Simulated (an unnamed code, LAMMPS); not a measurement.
# N in place of O at several sites of glassy 67P2O5-33MgO (mol %) (80 atoms), part 3 of 4

Aim: make N in place of O at several sites of glassy 67P2O5-33MgO (mol %) (80 atoms), relax each, and compare their energies.

unnamed code; Kohn-Sham DFT, PBE, PAW (set soft_2), plane waves.

The cell: 20 P, 5 Mg and 55 O. The quench rate of 25 K/ps far exceeds what a furnace or splat quench reaches. The network of bonds at the start is that of the classical potential that made the cell. Sampling is at Γ alone, for a cell whose shortest periodic width is 10 Å.

So far. Step 2 (Single point at the start): The r.m.s. force at the start is 1.5 eV/Å. Step 3 (Relaxation): The relaxation converged after 35 steps, 10.4 eV below its start, with a largest force component of 0.048 eV/Å.

## 5. N on a site of O, site O78

The site has 1 bonded neighbour (P) at 1.49 Å on average, by cutoffs that count no bonds between two metal atoms or like ions. The change is made in the relaxed cell and the atoms are relaxed again, with spin allowed.

File input.yaml:

```yaml
crystal:
  lattice:
    - [9.9517, 0.0, 0.0]
    - [0.0, 9.9517, 0.0]
    - [0.0, 0.0, 9.9517]
  atoms:
    [... atom lines 1 to 74 left out ...]
    - { symbol: O, position: [0.56319, 0.80796, 0.69182] }
    - { symbol: O, position: [0.99719, 0.65807, 0.87686] }
    - { symbol: O, position: [0.83519, 0.16522, 0.40126] }
    - { symbol: "N", position: [0.63386, 0.34704, 0.39609], spin: 0.6 }
    - { symbol: O, position: [0.54025, 0.52135, 0.23087] }
    - { symbol: O, position: [0.07204, 0.27062, 0.69123] }
magnetization:
  spin_polarized: true
kpoints:
  mp_grid: { grid: [1, 1, 1] }
hamiltonian:
  xc: pbe
scf:
  occupations: { method: fermi_dirac, width: 0.025 }
  lower_state_search: "off"
output:
  forces: true
  eigenvalues: true
relax:
  f_tol: 0.05
  max_steps: 90
```

On the command line:

```sh
$ dft run input.yaml --threads 4 --pin off --max-ram 8192MiB --backend cpu --events-out ev --progress --plain --runs-dir out
```

Numbers of over 12 decimals in the logs are rounded to 6 here.

The log of the run:

```text
[...]
Crystal: 80 atoms, lattice volume = 985.580 Å³
Basis set: ecut = 420 eV, 19309 PW (Γ), exchange–correlation on 144×144×144 points (8 copies of the dense FFT grid, shifted against one another)
Bands: 321, of which v1, the nominal top of the filled ones, is band 240 counted from 1 (239 counted from 0)
Symmetry: 1 space group operations
[...]
k-points: 1
[...]
Starting moments: Σ|m| = 1.2 μB on 2 of 80 sites
[...]
SCF iter   1: F=—  HF=-55835.668989 eV  |F-HF|=—  |Δ(HF+E_count)|=         —  Δρ=6.45e-2 (↑6.22e-2 ↓6.45e-2)  dr2=1.78e2  dr2_m=2.53e-1  M=0.028 μB ∫|m|=0.248 μB  β_m=0.30  ethr=3.10e-3  ⟨swp⟩=7.0  Hψ=3142  notcnv=0  defer=55
[...]
spin=Collinear: Resta preconditioning applied to the charge; magnetization (m = ρ↑ − ρ↓) channel mixes plain (no charge-response kernel on spin).
SCF iter   2: F=—  HF=-55797.243828 eV  |F-HF|=—  |Δ(HF+E_count)|=    3.84e1  Δρ=3.29e-2 (↑3.21e-2 ↓3.29e-2)  dr2=4.56e1  dr2_m=2.37e-1  M=1.000 μB ∫|m|=1.028 μB  β_m=0.30  ethr=3.10e-3  ⟨swp⟩=3.0  Hψ=1190  notcnv=0  defer=146
[...]
SCF iter   8: F=—  HF=-55784.781617 eV  |F-HF|=—  |Δ(HF+E_count)|=   1.30e-2  Δρ=1.22e-3 (↑1.22e-3 ↓1.21e-3)  dr2=2.08e-3  dr2_m=1.27e-2  M=1.000 μB ∫|m|=1.063 μB  β_m=0.30  ethr=1.90e-6  ⟨swp⟩=3.0  Hψ=838  notcnv=0  defer=154
[...]
spin-set hold released at iteration 8 (site moments contracting): the magnetisation degrees of freedom join the quasi-Newton model from the next iteration; the mixer history was flushed
SCF iter   9: F=—  HF=-55784.788155 eV  |F-HF|=—  |Δ(HF+E_count)|=   6.54e-3  Δρ=9.23e-4 (↑9.16e-4 ↓9.23e-4)  dr2=1.18e-3  dr2_m=7.30e-3  M=1.000 μB ∫|m|=1.066 μB  β_m=0.65  ethr=4.34e-7  ⟨swp⟩=3.0  Hψ=851  notcnv=0  defer=154
[...]
SCF iter  14: F=-55784.797708 eV  HF=-55784.797709 eV  |F-HF|=1.21e-6  |Δ(HF+E_count)|=   4.04e-6  Δρ=2.05e-5 (↑8.50e-6 ↓2.05e-5)  dr2=3.56e-6  dr2_m=1.02e-6  M=1.000 μB ∫|m|=1.081 μB  ethr=2.34e-9  ⟨swp⟩=4.0  Hψ=2338  notcnv=0
SCF 1 converged in 14 iterations: F = -55784.797708 eV  dr2 = 3.56e-6
[...]
relax step   1: F+E_penalty+E_count = -55784.79770757 eV  Δ(F+E_penalty+E_count) = +0.000e0 eV  max|allowed force component| = 3.847e0 eV/Å  Δτ_max = 0.0000 Å  (14 SCF iters, dr2 threshold 6.25e-5 eV, accepted)
[... from here on, the SCF cycles and remarks between the steps are left out ...]
relax step   2: F+E_penalty+E_count = -55784.97154021 eV  Δ(F+E_penalty+E_count) = -1.738e-1 eV  max|allowed force component| = 1.977e0 eV/Å  Δτ_max = 0.0392 Å  (7 SCF iters, dr2 threshold 1.00e-4 eV, accepted)
relax step   3: F+E_penalty+E_count = -55785.07343458 eV  Δ(F+E_penalty+E_count) = -1.019e-1 eV  max|allowed force component| = 6.649e-1 eV/Å  Δτ_max = 0.0468 Å  (7 SCF iters, dr2 threshold 1.00e-4 eV, accepted)
relax step   4: F+E_penalty+E_count = -55785.04812040 eV  Δ(F+E_penalty+E_count) = +2.531e-2 eV  max|allowed force component| = 7.412e-1 eV/Å  Δτ_max = 0.2000 Å  (8 SCF iters, dr2 threshold 5.00e-5 eV, rejected (line search))
relax step   5: F+E_penalty+E_count = -55785.13011736 eV  Δ(F+E_penalty+E_count) = -5.668e-2 eV  max|allowed force component| = 3.841e-1 eV/Å  Δτ_max = 0.0880 Å  (11 SCF iters, accepted)
relax step   6: F+E_penalty+E_count = -55785.17584032 eV  Δ(F+E_penalty+E_count) = -4.572e-2 eV  max|allowed force component| = 2.875e-1 eV/Å  Δτ_max = 0.1000 Å  (8 SCF iters, dr2 threshold 1.67e-5 eV, accepted)
relax step   7: F+E_penalty+E_count = -55785.19334826 eV  Δ(F+E_penalty+E_count) = -1.751e-2 eV  max|allowed force component| = 3.206e-1 eV/Å  Δτ_max = 0.0260 Å  (6 SCF iters, dr2 threshold 2.76e-5 eV, accepted)
relax step   8: F+E_penalty+E_count = -55785.30803006 eV  Δ(F+E_penalty+E_count) = -1.147e-1 eV  max|allowed force component| = 4.619e-1 eV/Å  Δτ_max = 0.1929 Å  (7 SCF iters, dr2 threshold 5.76e-5 eV, accepted)
relax step   9: F+E_penalty+E_count = -55785.38595704 eV  Δ(F+E_penalty+E_count) = -7.793e-2 eV  max|allowed force component| = 1.006e0 eV/Å  Δτ_max = 0.1392 Å  (7 SCF iters, dr2 threshold 1.00e-4 eV, accepted)
relax step  10: F+E_penalty+E_count = -55785.43230157 eV  Δ(F+E_penalty+E_count) = -4.634e-2 eV  max|allowed force component| = 3.681e-1 eV/Å  Δτ_max = 0.0526 Å  (6 SCF iters, dr2 threshold 1.00e-4 eV, accepted)
relax step  11: F+E_penalty+E_count = -55785.44762857 eV  Δ(F+E_penalty+E_count) = -1.533e-2 eV  max|allowed force component| = 5.696e-1 eV/Å  Δτ_max = 0.2000 Å  (12 SCF iters, dr2 threshold 1.81e-5 eV, accepted)
relax step  12: F+E_penalty+E_count = -55785.51782773 eV  Δ(F+E_penalty+E_count) = -7.020e-2 eV  max|allowed force component| = 2.158e-1 eV/Å  Δτ_max = 0.0907 Å  (6 SCF iters, dr2 threshold 4.34e-5 eV, accepted)
relax step  13: F+E_penalty+E_count = -55785.58352101 eV  Δ(F+E_penalty+E_count) = -6.569e-2 eV  max|allowed force component| = 2.364e-1 eV/Å  Δτ_max = 0.1678 Å  (12 SCF iters, dr2 threshold 6.69e-6 eV, accepted)
relax step  14: F+E_penalty+E_count = -55785.66233116 eV  Δ(F+E_penalty+E_count) = -7.881e-2 eV  max|allowed force component| = 3.523e-1 eV/Å  Δτ_max = 0.1947 Å  (12 SCF iters, dr2 threshold 8.03e-6 eV, accepted)
relax step  15: F+E_penalty+E_count = -55785.69794403 eV  Δ(F+E_penalty+E_count) = -3.561e-2 eV  max|allowed force component| = 2.967e-1 eV/Å  Δτ_max = 0.1950 Å  (9 SCF iters, dr2 threshold 1.00e-4 eV, accepted)
relax step  16: F+E_penalty+E_count = -55785.73187516 eV  Δ(F+E_penalty+E_count) = -3.393e-2 eV  max|allowed force component| = 3.090e-1 eV/Å  Δτ_max = 0.0535 Å  (6 SCF iters, dr2 threshold 6.24e-5 eV, accepted)
relax step  17: F+E_penalty+E_count = -55785.76468673 eV  Δ(F+E_penalty+E_count) = -3.281e-2 eV  max|allowed force component| = 2.337e-1 eV/Å  Δτ_max = 0.0659 Å  (7 SCF iters, dr2 threshold 6.77e-5 eV, accepted)
relax step  18: F+E_penalty+E_count = -55785.80149633 eV  Δ(F+E_penalty+E_count) = -3.681e-2 eV  max|allowed force component| = 2.329e-1 eV/Å  Δτ_max = 0.1951 Å  (9 SCF iters, dr2 threshold 3.12e-5 eV, accepted)
relax step  19: F+E_penalty+E_count = -55785.81642997 eV  Δ(F+E_penalty+E_count) = -1.493e-2 eV  max|allowed force component| = 1.847e-1 eV/Å  Δτ_max = 0.0238 Å  (6 SCF iters, dr2 threshold 3.10e-5 eV, accepted)
relax step  20: F+E_penalty+E_count = -55785.82884157 eV  Δ(F+E_penalty+E_count) = -1.241e-2 eV  max|allowed force component| = 1.345e-1 eV/Å  Δτ_max = 0.0172 Å  (7 SCF iters, dr2 threshold 2.15e-5 eV, accepted)
relax step  21: F+E_penalty+E_count = -55785.76504537 eV  Δ(F+E_penalty+E_count) = +6.380e-2 eV  max|allowed force component| = 6.471e-1 eV/Å  Δτ_max = 0.2000 Å  (9 SCF iters, dr2 threshold 9.61e-6 eV, rejected (line search))
relax step  22: F+E_penalty+E_count = -55785.85274626 eV  Δ(F+E_penalty+E_count) = -2.390e-2 eV  max|allowed force component| = 1.184e-1 eV/Å  Δτ_max = 0.0515 Å  (11 SCF iters, accepted)
relax step  23: F+E_penalty+E_count = -55785.87023122 eV  Δ(F+E_penalty+E_count) = -1.748e-2 eV  max|allowed force component| = 1.553e-1 eV/Å  Δτ_max = 0.1000 Å  (9 SCF iters, dr2 threshold 7.45e-6 eV, accepted)
relax step  24: F+E_penalty+E_count = -55785.86722186 eV  Δ(F+E_penalty+E_count) = +3.009e-3 eV  max|allowed force component| = 5.564e-1 eV/Å  Δτ_max = 0.0910 Å  (9 SCF iters, dr2 threshold 1.87e-5 eV, rejected (line search))
relax step  25: F+E_penalty+E_count = -55785.88269456 eV  Δ(F+E_penalty+E_count) = -1.246e-2 eV  max|allowed force component| = 1.082e-1 eV/Å  Δτ_max = 0.0435 Å  (10 SCF iters, accepted)
relax step  26: F+E_penalty+E_count = -55785.89286231 eV  Δ(F+E_penalty+E_count) = -1.017e-2 eV  max|allowed force component| = 9.251e-2 eV/Å  Δτ_max = 0.0750 Å  (8 SCF iters, dr2 threshold 5.68e-6 eV, accepted)
relax step  27: F+E_penalty+E_count = -55785.89245163 eV  Δ(F+E_penalty+E_count) = +4.107e-4 eV  max|allowed force component| = 1.664e-1 eV/Å  Δτ_max = 0.0966 Å  (9 SCF iters, dr2 threshold 4.15e-6 eV, rejected (line search))
relax step  28: F+E_penalty+E_count = -55785.90339025 eV  Δ(F+E_penalty+E_count) = -1.053e-2 eV  max|allowed force component| = 1.005e-1 eV/Å  Δτ_max = 0.0483 Å  (10 SCF iters, accepted)
relax step  29: F+E_penalty+E_count = -55785.90473734 eV  Δ(F+E_penalty+E_count) = -1.347e-3 eV  max|allowed force component| = 8.765e-2 eV/Å  Δτ_max = 0.0534 Å  (8 SCF iters, dr2 threshold 7.39e-6 eV, accepted)
relax step  30: F+E_penalty+E_count = -55785.87354724 eV  Δ(F+E_penalty+E_count) = +3.119e-2 eV  max|allowed force component| = 3.464e-1 eV/Å  Δτ_max = 0.0844 Å  (7 SCF iters, dr2 threshold 5.85e-6 eV, rejected (line search))
relax step  31: F+E_penalty+E_count = -55785.90963569 eV  Δ(F+E_penalty+E_count) = -4.898e-3 eV  max|allowed force component| = 1.106e-1 eV/Å  Δτ_max = 0.0269 Å  (9 SCF iters, accepted)
relax step  32: F+E_penalty+E_count = -55785.90266509 eV  Δ(F+E_penalty+E_count) = +6.971e-3 eV  max|allowed force component| = 1.797e-1 eV/Å  Δτ_max = 0.0422 Å  (7 SCF iters, dr2 threshold 9.30e-6 eV, rejected (line search))
relax step  33: F+E_penalty+E_count = -55785.91070269 eV  Δ(F+E_penalty+E_count) = -1.067e-3 eV  max|allowed force component| = 1.095e-1 eV/Å  Δτ_max = 0.0134 Å  (9 SCF iters, accepted)
relax step  34: F+E_penalty+E_count = -55785.90833567 eV  Δ(F+E_penalty+E_count) = +2.367e-3 eV  max|allowed force component| = 1.841e-1 eV/Å  Δτ_max = 0.0207 Å  (6 SCF iters, dr2 threshold 1.18e-5 eV, rejected (line search))
relax step  35: F+E_penalty+E_count = -55785.91189881 eV  Δ(F+E_penalty+E_count) = -1.196e-3 eV  max|allowed force component| = 1.759e-2 eV/Å  Δτ_max = 0.0082 Å  (8 SCF iters, accepted)
SCF converged after 8 iterations
Magnetization: 1.0000 μB (240.0000 up, 239.0000 down)
Absolute magnetization: 1.1099 μB (∫|ρ↑−ρ↓|, with the PAW one-centre terms)
[...]
Per-site moments (μB) at R_I (Å): [(3.6145419257434314e-7, 0.608109), (-6.73159742056262e-8, 0.616334), (5.508699717722229e-6, 0.610874), (-3.719711416329419e-5, 0.607846), (2.360343416889719e-6, 0.636325), [...]
Free energy (F): -55785.911899 eV
[...]
Internal energy: -55785.911898 eV  (E = F + TS)
E sigma→0 (E₀):  -55785.911898 eV
Entropy (-TS):   -0.000001 eV (-0.000 meV/atom)
Fermi energy:    4.559459 eV
[...]
--- Forces (eV/Å), atoms counted from 1 ---
  atom   1  P     -0.00040969    -0.00055909     0.00032975
  atom   2  P     -0.00121066    -0.00899237    -0.00506548
  atom   3  P     -0.00659425    -0.00783684     0.00060946
  atom   4  P      0.00574449     0.00686764     0.00157288
  atom   5  P      0.00288051    -0.00028010    -0.00021019
  atom   6  P     -0.00201670     0.00315325     0.00301286
  atom   7  P     -0.00720172     0.00590977    -0.00014569
  atom   8  P     -0.00430603    -0.01171214    -0.00461554
  atom   9  P     -0.00113438    -0.00093581    -0.00169532
  atom  10  P      0.00913148    -0.00443942     0.00256681
  atom  11  P     -0.01166307    -0.01590027    -0.00422238
  atom  12  P     -0.00044061     0.00108898     0.00229296
  atom  13  P      0.00675095    -0.00044397     0.00189443
  atom  14  P     -0.00333699     0.01000553    -0.00690108
[...]
atom  79  O     -0.00284874    -0.01758655     0.00208624
  atom  80  O      0.00336134     0.00042562    -0.00144439
  max |Σ_I F_I| component: 6.71e-5 eV/Å
--- Band table (eV) ---
[...]
--- Relaxed structure (35 steps of the walk, 28 accepted, 0 SCFs on fresh bases) ---
  F+E_penalty+E_count = -55785.91189881 eV   max|allowed force component| = 1.759e-2 eV/Å
  atoms:
    - { symbol: P, position: [0.943756, 0.775340, 0.295546] }
    - { symbol: P, position: [0.278196, 0.048623, 0.841030] }
    - { symbol: P, position: [0.619991, 0.840133, 0.837945] }
    - { symbol: P, position: [0.806714, 0.380010, 0.028999] }
[...]
- { symbol: O, position: [0.080949, 0.268754, 0.691475] }
```

It took 12 min on 4 threads of Arm Neoverse V2, shared host; peak memory 1.9 GiB; 47 min of CPU time.

The relaxation converged after 35 steps, 1.11 eV below its start, with a largest force component of 0.018 eV/Å.

A closer look about the N atom, after relaxation: 12 atoms, nearest first, numbered in the order of the input, with positions taken from that point.

```
atom      x      y      z  distance (Å)  bonds  moment (μB)
 N78   0.00   0.00   0.00          0.00      2         0.44
 P14  -1.24   0.75  -0.76          1.64      4         0.00
  P7   1.73  -0.36  -0.41          1.81      5         0.00
 O66   2.13   0.67   0.77          2.36      2         0.04
 O77   1.46  -1.94   0.15          2.43      2         0.01
 O40  -1.67  -0.28  -1.76          2.44      1         0.15
 O64   1.66   0.26  -1.86          2.51      2         0.00
 O58  -2.50   0.88   0.28          2.67      2         0.00
 O79  -1.04   2.22  -1.15          2.71      3         0.01
 P12   1.27   1.34   1.99          2.72      4         0.00
 O60  -0.90  -2.58  -0.34          2.75      2         0.00
 O48   0.17   2.25   1.58          2.76      2         0.02
```

The column of bonds counts only the pairs O-P within 2.11 Å, O-Mg within 2.73 Å, P-N within 1.96 Å; other neighbours, such as metal atoms beside each other in a compound, aren't counted, and periodic images can show an atom twice.

The largest move is 0.81 Å, by Mg21.

## 6. N on a site of O, site O70

The site has 3 bonded neighbours (Mg2P) at 1.99 Å on average. 

Input and log are left out; they have the form of those shown for this kind of step.

It took 2.2 min on 4 threads of Arm Neoverse V2, shared host; peak memory 2 GiB.

The relaxation converged after 6 steps, 0.217 eV below its start, with a largest force component of 0.048 eV/Å.

## 7. N on a site of O, site O55

The site has 2 bonded neighbours (P2) at 1.59 Å on average. 

Input and log are left out; they have the form of those shown for this kind of step.

Run time: 6.2 min. Hardware: 4 threads of Arm Neoverse V2, shared host; peak memory 1.9 GiB.

The relaxation converged after 16 steps, 0.328 eV below its start, with a largest force component of 0.046 eV/Å.

The surroundings of the N atom, after relaxation, nearest first, numbered as they follow in the input and with coordinates relative to it.

```csv
atom,x,y,z,distance (Å),bonds,moment (μB)
N55,0.00,0.00,0.00,0.00,2,0.25
P16,0.79,-0.81,-1.11,1.58,4,0.00
P10,-0.15,1.23,1.03,1.61,4,0.00
O78,0.02,1.88,-1.69,2.53,1,0.18
O26,1.16,-2.19,-0.67,2.57,2,0.05
O51,-1.41,2.00,0.85,2.59,2,0.03
O60,-0.06,-0.92,-2.44,2.61,2,0.01
O73,1.16,2.15,0.93,2.62,2,0.00
O43,0.00,0.76,2.52,2.63,2,0.02
O77,2.09,-0.01,-1.72,2.71,2,0.00
```

The column of bonds counts only the pairs O-P within 2.11 Å, O-Mg within 2.62 Å, P-N within 2.02 Å; other neighbours, such as metal atoms beside each other in a compound, aren't counted, and periodic images can show an atom twice.

The largest move is 0.36 Å, by Mg22.

## 8. N on a site of O, site O31

The site has 2 bonded neighbours (P2) at 1.66 Å on average. 

Input and log are left out; they have the form of those shown for this kind of step.

It took 8.4 min on 4 threads of Arm Neoverse V2, shared host; peak memory 1.9 GiB.

The relaxation converged after 26 steps, 0.939 eV below its start, with a largest force component of 0.042 eV/Å.

## 9. N on a site of O, site O33

The site has 2 bonded neighbours (MgP) at 1.72 Å on average. 

Input and log are left out; they have the form of those shown for this kind of step.

The job ended after 9.7 min (4 threads of Arm Neoverse V2, shared host; peak memory 1.9 GiB).

The relaxation converged after 26 steps, 0.857 eV below its start, with a largest force component of 0.046 eV/Å.

[end of part 3 of 4]

[Logs are printed without paths, hosts, clocks, repeated set-up lines and the standing remarks that a program may print on its own settings, such as how far it seeks lower states.]

[Hosts, paths, dates, database ids (printed as entryN), source tags and the programs' standing remarks are cut or masked in the printed files.]
